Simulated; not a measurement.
# Li(100) with 4 thermally displaced layers, 2x2: scattering by thermal displacements, part 2 of 2

How much do lattice vibrations at 80 K scatter the electrons of Li? Layers with random displacements are laid between perfect leads, and the resistance is followed against their length. The measured value for the pure metal at this temperature is 1 µΩ cm (CRC Handbook of Chemistry and Physics, 84th ed., 2003, Electrical Resistivity of Pure Metals).

unnamed code; plane-wave DFT, PBE, PAW files; ballistic transport by layer matching (Landauer), zero bias; PAW set soft_1.

So far, open channels per spin nearest the Fermi level: step 2 (with 4 displaced layers) 4.78.

## (3) With 8 displaced layers

Each atom of 8 layers is moved at random, by amounts drawn from a normal law 0.1429 Å wide in each direction from the Debye model (344 K) at 80 K. A fresh draw is used; the growth of the resistance with length is what counts.

System of this step: Li(100) with 8 thermally displaced layers, 2x2. The cell holds 72 atoms: 72 Li. Cell: a = 7.020 Å, b = 7.020 Å, c = 31.590 Å, α = 90.0°, β = 90.0°, γ = 90.0°. It derives from Li. Regions: lead, 40 atoms (40 Li); scattering region, 32 atoms (32 Li). The structure is stacked along c, and the current runs across the ab planes.

Input file input.yaml:

```yaml
crystal:
  lattice:
    - [7.02, 0.0, 0.0]
    - [0.0, 7.02, 0.0]
    - [0.0, 0.0, 31.59]
  atoms:
    - { symbol: Li, position: [0.0, 0.0, 0.0277777778] }
    - { symbol: Li, position: [0.0, 0.5, 0.0277777778] }
    - { symbol: Li, position: [0.5, 0.0, 0.0277777778] }
    - { symbol: Li, position: [0.5, 0.5, 0.0277777778] }
    - { symbol: Li, position: [0.25, 0.25, 0.0833333333] }
    - { symbol: Li, position: [0.25, 0.75, 0.0833333333] }
    - { symbol: Li, position: [0.75, 0.25, 0.0833333333] }
    - { symbol: Li, position: [0.75, 0.75, 0.0833333333] }
    - { symbol: Li, position: [0.0, 0.0, 0.1388888889] }
    - { symbol: Li, position: [0.0, 0.5, 0.1388888889] }
    - { symbol: Li, position: [0.5, 0.0, 0.1388888889] }
    - { symbol: Li, position: [0.5, 0.5, 0.1388888889] }
    - { symbol: Li, position: [0.25, 0.25, 0.1944444444] }
    - { symbol: Li, position: [0.25, 0.75, 0.1944444444] }
    - { symbol: Li, position: [0.75, 0.25, 0.1944444444] }
    - { symbol: Li, position: [0.75, 0.75, 0.1944444444] }
    - { symbol: Li, position: [0.0, 0.0, 0.25] }
    - { symbol: Li, position: [0.0, 0.5, 0.25] }
    - { symbol: Li, position: [0.5, 0.0, 0.25] }
    - { symbol: Li, position: [0.5, 0.5, 0.25] }
    - { symbol: Li, position: [0.2866771939, 0.2767725257, 0.307172323] }
    - { symbol: Li, position: [0.2254013771, 0.749909324, 0.3085254086] }
    - { symbol: Li, position: [0.7237718868, 0.2580437877, 0.307500233] }
    - { symbol: Li, position: [0.7641698489, 0.7258940477, 0.302562053] }
    - { symbol: Li, position: [0.9911151696, 0.9761854901, 0.3689799065] }
    - { symbol: Li, position: [0.9899043839, 0.5066970745, 0.3599413445] }
    - { symbol: Li, position: [0.5322359113, 0.0268795508, 0.3639763602] }
    - { symbol: Li, position: [0.4551415436, 0.5010591917, 0.3642040662] }
    - { symbol: Li, position: [0.2704383774, 0.237420816, 0.4249093362] }
    - { symbol: Li, position: [0.2231190245, 0.736532792, 0.4208967764] }
    - { symbol: Li, position: [0.7509986405, 0.290764165, 0.4175195161] }
    - { symbol: Li, position: [0.7371096065, 0.7423136646, 0.4117303874] }
    - { symbol: Li, position: [0.9739893338, 0.0128337461, 0.4748513813] }
    - { symbol: Li, position: [0.0263542772, 0.48463794, 0.4798636425] }
    - { symbol: Li, position: [0.494149439, 0.0320513766, 0.4702643251] }
    - { symbol: Li, position: [0.4850272307, 0.5050850628, 0.4768884538] }
    - { symbol: Li, position: [0.2532777893, 0.238079963, 0.5217101806] }
    - { symbol: Li, position: [0.2214682317, 0.7602334811, 0.5322551799] }
    - { symbol: Li, position: [0.7466553353, 0.2281283717, 0.5317273678] }
    - { symbol: Li, position: [0.7239340874, 0.7354835532, 0.5305872251] }
    - { symbol: Li, position: [0.9541922364, 0.0078656074, 0.5807020253] }
    - { symbol: Li, position: [0.0022246864, 0.4984588889, 0.5842476867] }
    - { symbol: Li, position: [0.514131764, 0.9845613143, 0.5897617703] }
    - { symbol: Li, position: [0.5147816204, 0.5171764806, 0.5886031078] }
    - { symbol: Li, position: [0.2660335074, 0.2671835248, 0.6392308698] }
    - { symbol: Li, position: [0.220954125, 0.7472507885, 0.635407651] }
    - { symbol: Li, position: [0.7210362091, 0.2552615118, 0.6363168054] }
    - { symbol: Li, position: [0.7290355206, 0.728766867, 0.6401031916] }
    - { symbol: Li, position: [0.0073017462, 0.0269222304, 0.6943814953] }
    - { symbol: Li, position: [0.0212094912, 0.5285469269, 0.6996477244] }
    - { symbol: Li, position: [0.4518477848, 0.0250132098, 0.6959808649] }
    - { symbol: Li, position: [0.5086270222, 0.5075573471, 0.6961760148] }
    - { symbol: Li, position: [0.25, 0.25, 0.75] }
    - { symbol: Li, position: [0.25, 0.75, 0.75] }
    - { symbol: Li, position: [0.75, 0.25, 0.75] }
    - { symbol: Li, position: [0.75, 0.75, 0.75] }
    - { symbol: Li, position: [0.0, 0.0, 0.8055555556] }
    - { symbol: Li, position: [0.0, 0.5, 0.8055555556] }
    - { symbol: Li, position: [0.5, 0.0, 0.8055555556] }
    - { symbol: Li, position: [0.5, 0.5, 0.8055555556] }
    - { symbol: Li, position: [0.25, 0.25, 0.8611111111] }
    - { symbol: Li, position: [0.25, 0.75, 0.8611111111] }
    - { symbol: Li, position: [0.75, 0.25, 0.8611111111] }
    - { symbol: Li, position: [0.75, 0.75, 0.8611111111] }
    - { symbol: Li, position: [0.0, 0.0, 0.9166666667] }
    - { symbol: Li, position: [0.0, 0.5, 0.9166666667] }
    - { symbol: Li, position: [0.5, 0.0, 0.9166666667] }
    - { symbol: Li, position: [0.5, 0.5, 0.9166666667] }
    - { symbol: Li, position: [0.25, 0.25, 0.9722222222] }
    - { symbol: Li, position: [0.25, 0.75, 0.9722222222] }
    - { symbol: Li, position: [0.75, 0.25, 0.9722222222] }
    - { symbol: Li, position: [0.75, 0.75, 0.9722222222] }
kpoints:
  mp_grid: { grid: [3, 3, 1] }
hamiltonian:
  xc: pbe
  pseudopotentials: { kind: paw, paw: { folder: soft_1 } }
scf:
  occupations: { method: fermi_dirac, width: 0.1 }
output:
  transmission: { leads: [[0, 4]], kmesh: [6, 6], e_range: [-0.05, 0.05], de: 0.05 }
  write_potential: true
  write_density: true
  volumetric_format: npy
```

Launch:

```
$ dft run input.yaml --threads 4 --pin off --max-ram 15360MiB --backend cpu --events-out ev --progress --plain --runs-dir out
```

Numbers of over 12 decimals in the logs are rounded to 6 here.

Log:

```text
[...]
Crystal: 72 atoms, lattice volume = 1556.768 Å³
Basis set: ecut = 420 eV, 30501 PW (Γ)
Bands: 180, of which v1, the nominal top of the filled ones, is band 108 counted from 1 (107 counted from 0)
Symmetry: 1 space group operations
[...]
k-points: 5 of 9 (time reversal used)
[...]
SCF iter   1: F=—  HF=-14738.028483 eV  |F-HF|=—  |Δ(HF+E_count)|=         —  Δρ=4.74e-3  dr2=2.62e0  ethr=3.10e-3  ⟨swp⟩=11.0  Hψ=5642  notcnv=0  defer=98
[...]
SCF iter   8: F=-14737.074477 eV  HF=-14737.074477 eV  |F-HF|=2.11e-8  |Δ(HF+E_count)|=   2.01e-8  Δρ=4.55e-7  dr2=2.75e-8  ethr=4.63e-11  ⟨swp⟩=12.4  Hψ=3606  notcnv=0
SCF 1 converged in 8 iterations: F = -14737.074477 eV  dr2 = 2.75e-8
[...]
transmission: 81 of 800 steps passed
transmission: 165 of 800 steps passed
[...]
transmission: 800 of 800 steps passed
SCF converged after 8 iterations
Free energy (F): -14737.074477 eV
[...]
Internal energy: -14736.037636 eV  (E = F + TS)
E sigma→0 (E₀):  -14736.556056 eV
Entropy (-TS):   -1.036841 eV (-14.401 meV/atom)
Fermi energy:    0.757805 eV
[...]
--- Band table (eV; the first three rows and the last of 5) ---
  k-point 0: bands = [... 104 lower, 0.5071, 0.5308, 0.5454, 0.5542, 0.5679, 0.5804, 0.6063, 0.9569, ... 68 higher]
  k-point 1: bands = [... 104 lower, 0.6628, 0.6693, 0.6809, 0.6886, 0.8178, 0.8215, 0.8320, 0.8512, ... 68 higher]
  k-point 2: bands = [... 104 lower, 0.6586, 0.6665, 0.6833, 0.6897, 0.8078, 0.8245, 0.8415, 0.8502, ... 68 higher]
  k-point 4: bands = [... 104 lower, 0.4147, 0.4324, 0.6834, 0.7091, 1.1633, 1.1835, 1.2618, 1.2690, ... 68 higher]
--- Transmission ---
  basis      : 437 plane waves across, 40 finite elements along
  points     : 20, standing for a mesh of 6 x 6
[...]
channels       : 4.916667e0 a spin
[...]
junction   : crystal 0 to crystal 0, 0.70 to 30.53 Å
    transmission   : 4.390550e0 a spin
[...]
```

The job ended after 8.8 min (4 threads of AMD EPYC 9R14 (Zen 4), shared host; peak memory 4.9 GiB; 28 min of CPU time).

Numbers from this step:

```
free energy                                    : -14737.0745 eV
energy at zero smearing                        : -14736.5561 eV
Fermi energy                                   : 0.7578 eV
transmission per spin nearest the Fermi level  : 4.391
open channels per spin nearest the Fermi level : 4.917
step of the lead's potential                   : 8 meV
```

Per spin. The transmission, zone mean by energy, zero at the Fermi level:

```
energy (eV)  transmission, zone mean
    -0.0500                     4.33
     0.0000                     4.39
     0.0500                     4.53
```

Over the solved energies the transmission per spin lies between 4.33 and 4.53, out of 4.84 channels of the lead on average (up to 4.92).

## (4) With 12 displaced layers

Each atom of 12 layers is moved at random, by amounts drawn from a normal law 0.1429 Å wide in each direction from the Debye model (344 K) at 80 K. A fresh draw is used; the growth of the resistance with length is what counts.

System of this step: Li(100) with 12 thermally displaced layers, 2x2. The cell holds 88 atoms: 88 Li. Its edges and angles: a = 7.020 Å, b = 7.020 Å, c = 38.610 Å, α = 90.0°, β = 90.0°, γ = 90.0°. It derives from Li. Regions: lead, 40 atoms (40 Li); scattering region, 48 atoms (48 Li). The structure is stacked along c, and the current runs across the ab planes.

Input file input.yaml:

```yaml
crystal:
  lattice:
    - [7.02, 0.0, 0.0]
    - [0.0, 7.02, 0.0]
    - [0.0, 0.0, 38.61]
  atoms:
    - { symbol: Li, position: [0.0, 0.0, 0.0227272727] }
    - { symbol: Li, position: [0.0, 0.5, 0.0227272727] }
    - { symbol: Li, position: [0.5, 0.0, 0.0227272727] }
    - { symbol: Li, position: [0.5, 0.5, 0.0227272727] }
    - { symbol: Li, position: [0.25, 0.25, 0.0681818182] }
    - { symbol: Li, position: [0.25, 0.75, 0.0681818182] }
    - { symbol: Li, position: [0.75, 0.25, 0.0681818182] }
    - { symbol: Li, position: [0.75, 0.75, 0.0681818182] }
    - { symbol: Li, position: [0.0, 0.0, 0.1136363636] }
    - { symbol: Li, position: [0.0, 0.5, 0.1136363636] }
    - { symbol: Li, position: [0.5, 0.0, 0.1136363636] }
    - { symbol: Li, position: [0.5, 0.5, 0.1136363636] }
    - { symbol: Li, position: [0.25, 0.25, 0.1590909091] }
    - { symbol: Li, position: [0.25, 0.75, 0.1590909091] }
    - { symbol: Li, position: [0.75, 0.25, 0.1590909091] }
    - { symbol: Li, position: [0.75, 0.75, 0.1590909091] }
    - { symbol: Li, position: [0.0, 0.0, 0.2045454545] }
    - { symbol: Li, position: [0.0, 0.5, 0.2045454545] }
    - { symbol: Li, position: [0.5, 0.0, 0.2045454545] }
    - { symbol: Li, position: [0.5, 0.5, 0.2045454545] }
    - { symbol: Li, position: [0.256502548, 0.2426933402, 0.2429612772] }
    - { symbol: Li, position: [0.2477827435, 0.7336378451, 0.2539981225] }
    - { symbol: Li, position: [0.7441213698, 0.2516993687, 0.2468552641] }
    - { symbol: Li, position: [0.7396048863, 0.7497652131, 0.2445020245] }
    - { symbol: Li, position: [0.006121266, 0.9978406098, 0.291065716] }
    - { symbol: Li, position: [0.9511774259, 0.5104445762, 0.2943530663] }
    - { symbol: Li, position: [0.4892102325, 0.9951924281, 0.302178059] }
    - { symbol: Li, position: [0.4989861654, 0.5017633715, 0.2899502862] }
    - { symbol: Li, position: [0.2835360818, 0.2686779715, 0.3448582492] }
    - { symbol: Li, position: [0.2509705085, 0.7686610095, 0.3422821155] }
    - { symbol: Li, position: [0.7624831369, 0.246901697, 0.3354536344] }
    - { symbol: Li, position: [0.7709451377, 0.7106086167, 0.3400209881] }
    - { symbol: Li, position: [0.9958363867, 0.9787697362, 0.3886330535] }
    - { symbol: Li, position: [0.9959217423, 0.4911063531, 0.3882877813] }
    - { symbol: Li, position: [0.4902979332, 0.0282764775, 0.387664514] }
    - { symbol: Li, position: [0.4903436577, 0.4604191811, 0.3815231119] }
    - { symbol: Li, position: [0.2721254063, 0.2489698162, 0.4307702212] }
    - { symbol: Li, position: [0.2834528706, 0.7238881747, 0.429650425] }
    - { symbol: Li, position: [0.7403791883, 0.2619364953, 0.4293621692] }
    - { symbol: Li, position: [0.7375122059, 0.717322804, 0.4345177995] }
    - { symbol: Li, position: [0.0164111664, 0.9903020514, 0.4778773146] }
    - { symbol: Li, position: [0.9736846609, 0.4903949558, 0.4823730821] }
    - { symbol: Li, position: [0.5027631695, 0.0470337531, 0.4743590079] }
    - { symbol: Li, position: [0.5118132727, 0.4960199454, 0.4793670484] }
    - { symbol: Li, position: [0.2498531931, 0.2385752811, 0.5195158715] }
    - { symbol: Li, position: [0.3124175442, 0.7484254303, 0.5152627943] }
    - { symbol: Li, position: [0.7367959648, 0.2638033488, 0.5208765389] }
    - { symbol: Li, position: [0.7776955947, 0.7704065521, 0.5221634057] }
    - { symbol: Li, position: [0.9903867559, 0.9795445337, 0.5655909584] }
    - { symbol: Li, position: [0.9700101529, 0.524518773, 0.5740696464] }
    - { symbol: Li, position: [0.474427882, 0.9759436186, 0.5616358392] }
    - { symbol: Li, position: [0.4803781171, 0.4367620381, 0.5639537809] }
    - { symbol: Li, position: [0.2764022519, 0.2429628924, 0.6167995262] }
    - { symbol: Li, position: [0.2400457005, 0.7858431872, 0.6143737501] }
    - { symbol: Li, position: [0.742223301, 0.3019615559, 0.6124353618] }
    - { symbol: Li, position: [0.7251386664, 0.754110429, 0.6134926194] }
    - { symbol: Li, position: [0.021707946, 0.9812376266, 0.6620694925] }
    - { symbol: Li, position: [0.017360022, 0.4864074032, 0.6596951413] }
    - { symbol: Li, position: [0.483087777, 0.0477553244, 0.6564846032] }
    - { symbol: Li, position: [0.4907764334, 0.4783019587, 0.657809774] }
    - { symbol: Li, position: [0.2498803774, 0.2656304429, 0.7022857961] }
    - { symbol: Li, position: [0.2462180641, 0.7211634938, 0.7014829036] }
    - { symbol: Li, position: [0.8061019827, 0.2711973464, 0.7016530875] }
    - { symbol: Li, position: [0.7227736298, 0.7301393494, 0.7044651679] }
    - { symbol: Li, position: [0.0007069789, 0.9848465088, 0.7452378666] }
    - { symbol: Li, position: [0.0289563957, 0.5091952899, 0.748613572] }
    - { symbol: Li, position: [0.495507839, 0.9892199626, 0.7391325061] }
    - { symbol: Li, position: [0.5023546121, 0.4782061473, 0.7462886591] }
    - { symbol: Li, position: [0.25, 0.25, 0.7954545455] }
    - { symbol: Li, position: [0.25, 0.75, 0.7954545455] }
    - { symbol: Li, position: [0.75, 0.25, 0.7954545455] }
    - { symbol: Li, position: [0.75, 0.75, 0.7954545455] }
    - { symbol: Li, position: [0.0, 0.0, 0.8409090909] }
    - { symbol: Li, position: [0.0, 0.5, 0.8409090909] }
    - { symbol: Li, position: [0.5, 0.0, 0.8409090909] }
    - { symbol: Li, position: [0.5, 0.5, 0.8409090909] }
    - { symbol: Li, position: [0.25, 0.25, 0.8863636364] }
    - { symbol: Li, position: [0.25, 0.75, 0.8863636364] }
    - { symbol: Li, position: [0.75, 0.25, 0.8863636364] }
    - { symbol: Li, position: [0.75, 0.75, 0.8863636364] }
    - { symbol: Li, position: [0.0, 0.0, 0.9318181818] }
    - { symbol: Li, position: [0.0, 0.5, 0.9318181818] }
    - { symbol: Li, position: [0.5, 0.0, 0.9318181818] }
    - { symbol: Li, position: [0.5, 0.5, 0.9318181818] }
    - { symbol: Li, position: [0.25, 0.25, 0.9772727273] }
    - { symbol: Li, position: [0.25, 0.75, 0.9772727273] }
    - { symbol: Li, position: [0.75, 0.25, 0.9772727273] }
    - { symbol: Li, position: [0.75, 0.75, 0.9772727273] }
kpoints:
  mp_grid: { grid: [3, 3, 1] }
hamiltonian:
  xc: pbe
  pseudopotentials: { kind: paw, paw: { folder: soft_1 } }
scf:
  occupations: { method: fermi_dirac, width: 0.1 }
output:
  transmission: { leads: [[0, 4]], kmesh: [6, 6], e_range: [-0.05, 0.05], de: 0.05 }
  write_potential: true
  write_density: true
  volumetric_format: npy
```

Log:

```text
[...]
Crystal: 88 atoms, lattice volume = 1902.716 Å³
Basis set: ecut = 420 eV, 37253 PW (Γ)
Bands: 220, of which v1, the nominal top of the filled ones, is band 132 counted from 1 (131 counted from 0)
Symmetry: 1 space group operations
[...]
k-points: 5 of 9 (time reversal used)
[...]
SCF iter   1: F=—  HF=-18012.766231 eV  |F-HF|=—  |Δ(HF+E_count)|=         —  Δρ=5.37e-3  dr2=4.69e0  ethr=3.10e-3  ⟨swp⟩=10.4  Hψ=6907  notcnv=0  defer=144
[...]
SCF iter   8: F=-18011.306249 eV  HF=-18011.306249 eV  |F-HF|=2.10e-8  |Δ(HF+E_count)|=   1.42e-7  Δρ=6.31e-7  dr2=3.51e-8  ethr=3.79e-11  ⟨swp⟩=13.6  Hψ=4538  notcnv=0
SCF 1 converged in 8 iterations: F = -18011.306249 eV  dr2 = 3.51e-8
[...]
transmission: 99 of 980 steps passed
transmission: 201 of 980 steps passed
[...]
transmission: 980 of 980 steps passed
SCF converged after 8 iterations
Free energy (F): -18011.306249 eV
[...]
Internal energy: -18010.041721 eV  (E = F + TS)
E sigma→0 (E₀):  -18010.673985 eV
Entropy (-TS):   -1.264528 eV (-14.370 meV/atom)
Fermi energy:    0.760269 eV
[...]
--- Band table (eV; the first three rows and the last of 5) ---
  k-point 0: bands = [... 128 lower, 0.3686, 0.6309, 0.6459, 0.6588, 0.6703, 0.7078, 0.7169, 0.7349, ... 84 higher]
  k-point 1: bands = [... 128 lower, 0.6393, 0.6421, 0.6552, 0.6576, 0.8395, 0.8590, 0.8836, 0.9051, ... 84 higher]
  k-point 2: bands = [... 128 lower, 0.6301, 0.6370, 0.6526, 0.6627, 0.8381, 0.8530, 0.8874, 0.9051, ... 84 higher]
  k-point 4: bands = [... 128 lower, 0.5658, 0.5972, 0.6147, 0.6288, 1.1572, 1.1825, 1.1997, 1.2423, ... 84 higher]
--- Transmission ---
  basis      : 437 plane waves across, 49 finite elements along
  points     : 20, standing for a mesh of 6 x 6
[...]
channels       : 4.916667e0 a spin
[...]
junction   : crystal 0 to crystal 0, 0.70 to 37.55 Å
    transmission   : 4.102703e0 a spin
[...]
```

Elapsed: 11 min, on 4 threads; peak memory 7.2 GiB; 34 min of CPU time.

Numbers from this step:

```yaml
free_energy: -18011.3062 eV
energy_at_zero_smearing: -18010.6740 eV
fermi_energy: 0.7603 eV
transmission_per_spin_nearest_the_fermi_level: 4.103
step_of_the_lead_s_potential: 7.2 meV
```

Per spin. Table of transmission, zone mean by energy, zero at the Fermi level:

```
energy (eV)  transmission, zone mean
    -0.0500                     4.07
     0.0000                     4.10
     0.0500                     4.18
```

Over the solved energies the transmission per spin lies between 4.07 and 4.18, out of 4.84 channels of the lead on average (up to 4.92).

## (5) The fit

This step: plane-wave DFT, PBE, PAW files; ballistic transport by layer matching (Landauer), zero bias; resistivity from the slope of the area resistance; PAW set soft_1.

Numbers from this step:

```
resistivity           : 11.85 µΩ cm
intercept             : -0.02558 fΩ m²
scatter about the fit : 0.009783 fΩ m²
```

Resistance, by row:

```
run  length (Å)      T  channels N  RA (fΩ m²)
 n4        7.02  4.574       4.796     0.06452
 n8       14.04  4.416       4.843       0.127
n12       21.06  4.119       4.843      0.2309
```

Area resistance against length of the displaced region:

```
length of the displaced region (Å)  area resistance (fΩ m²)
                              7.02                   0.0645
                             14.04                    0.127
                             21.06                    0.231
```

The area resistance goes from 0.065 to 0.23 fΩ m² between 7.0 and 21.1 Å, a slope of 12 µΩ cm.

By hand from the end points: (0.2309 − 0.06452) fΩ m² / (21.06 − 7.02) Å = 12 µΩ cm, since 1 fΩ m² per Å is 1000 µΩ cm.

## (6) Summary of results

```
resistivity from the slope  : 11.8 µΩ cm
area resistance over 7.02 Å : 0.0645 fΩ m²
area resistance over 14.0 Å : 0.127 fΩ m²
area resistance over 21.1 Å : 0.231 fΩ m²
```

The slope gives 12 µΩ cm. The points scatter by 0.0098 fΩ m² about the line, with one random draw a length in a 2x2 cell, so the slope is a rough value. The mean square of the displacements drawn is 0.78, 0.99 and 1.2 of the nominal one at the three lengths; with each resistance scaled back by that, the slope is 8.1 µΩ cm, the value used below. Read with a model of isotropic scattering on a spherical Fermi surface and the lead's 0.75×10¹⁵ S/m², this slope means a mean free path near 145 Å; over these lengths the model's slope is 1.18 times its bulk resistivity, which would be 6.9 µΩ cm. This far under the Debye temperature the model doesn't describe a real metal: frozen displacements count zero-point motion as scattering and turn electrons through all angles, while in the metal the short-wave phonons freeze out. The measured value is 1 µΩ cm (CRC Handbook of Chemistry and Physics, 84th ed., 2003, Electrical Resistivity of Pure Metals); the scaled slope is 8.1 times that and the corrected value 6.9: clearly high.

[Logs are printed without paths, hosts, clocks, repeated set-up lines and the standing remarks that a program may print on its own settings, such as how far it seeks lower states.]

[Hosts, paths, dates, database ids (printed as entryN), source tags and the programs' standing remarks are cut or masked in the printed files.]
